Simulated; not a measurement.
Computed results, one entry a study. Some values are withheld and marked by numbers in brackets.

### The stack of 2H-MoTe2 under Y2CF2 MXene, shifted by a third of the diagonal between two gates

The cell holds 8 atoms: 2 Te, 1 Mo, 2 F, 2 Y and 1 C. Its edges and angles: a = 3.538 Å, b = 3.538 Å, c = 53.293 Å, α = 90.0°, β = 90.0°, γ = 120.0°. Regions: layer 1: 2H-MoTe2, 3 atoms (2 Te and 1 Mo); layer 2: Y2CF2 MXene, 5 atoms (2 F, 2 Y and 1 C). Vacuum lies along c.

```xyz
8
Lattice="3.5383 0.0000 0.0000 -1.7692 3.0643 0.0000 0.0000 0.0000 53.2932" Properties=species:S:1:pos:R:3
Te    0.0000    2.0428   20.8500
Mo    0.0000    0.0000   22.6541
Te    0.0000    2.0428   24.4527
F     1.7692    1.0214   27.3489
Y     0.0000    0.0000   28.5156
C     0.0000    2.0428   29.8880
Y     1.7692    1.0214   31.2606
F     0.0000    0.0000   32.4432
```

- method: plane-wave DFT, PBE-D3(BJ), built-in PAW (and 1 further level or step)
- program: unnamed code
- settings of one run: cutoff 420 eV, 36×36×1 k-mesh, Fermi-Dirac occupations, smearing width 0.05 eV, 2 layers, gates two, alike, added electrons 0, PAW set soft 2, distance from the layer to a gate 4.5 Å
- cost: 10 runs, 42 min in all on 4 threads of Intel Xeon Platinum 8259CL at 2.50GHz (Skylake/Cascade Lake), shared host (the runs of this entry)
- notes: The program’s warnings: xc potential rough in thin density. Spin-orbit coupling is left out, which matters for the bands of elements this heavy. The MXene’s terminations sit over the metal atoms of its far layer; the site over carbon or nitrogen, which some compounds prefer, was not run.
- gap with uncharged gates: 0.591 eV
- gate voltage at 6×10¹³ holes per cm²: [1]
- gate voltage at 6×10¹³ electrons per cm²: +2.58 V
- total capacitance near 4×10¹³ holes per cm²: 4.09 µF/cm²

Fill in the bracketed values.

[1] gate voltage at 6×10¹³ holes per cm² (2H-MoTe2 under Y2CF2 MXene, AB): -2.66 V. Putting 6×10¹³ holes per cm² on the layer takes -2.66 V on the gates; how far the Fermi level moves against the bands is taken for single layers without spin and with an even electron count alone.

[Logs are printed without paths, hosts, clocks, repeated set-up lines and the standing remarks that a program may print on its own settings, such as how far it seeks lower states.]

[Hosts, paths, dates, database ids (printed as entryN), source tags and the programs' standing remarks are cut or masked in the printed files.]

[Maps of the electrostatic potential energy from the program leave out the sawtooth potential of an applied field or a dipole correction, so their vacuum need not be flat; planar profiles and work functions include it.]
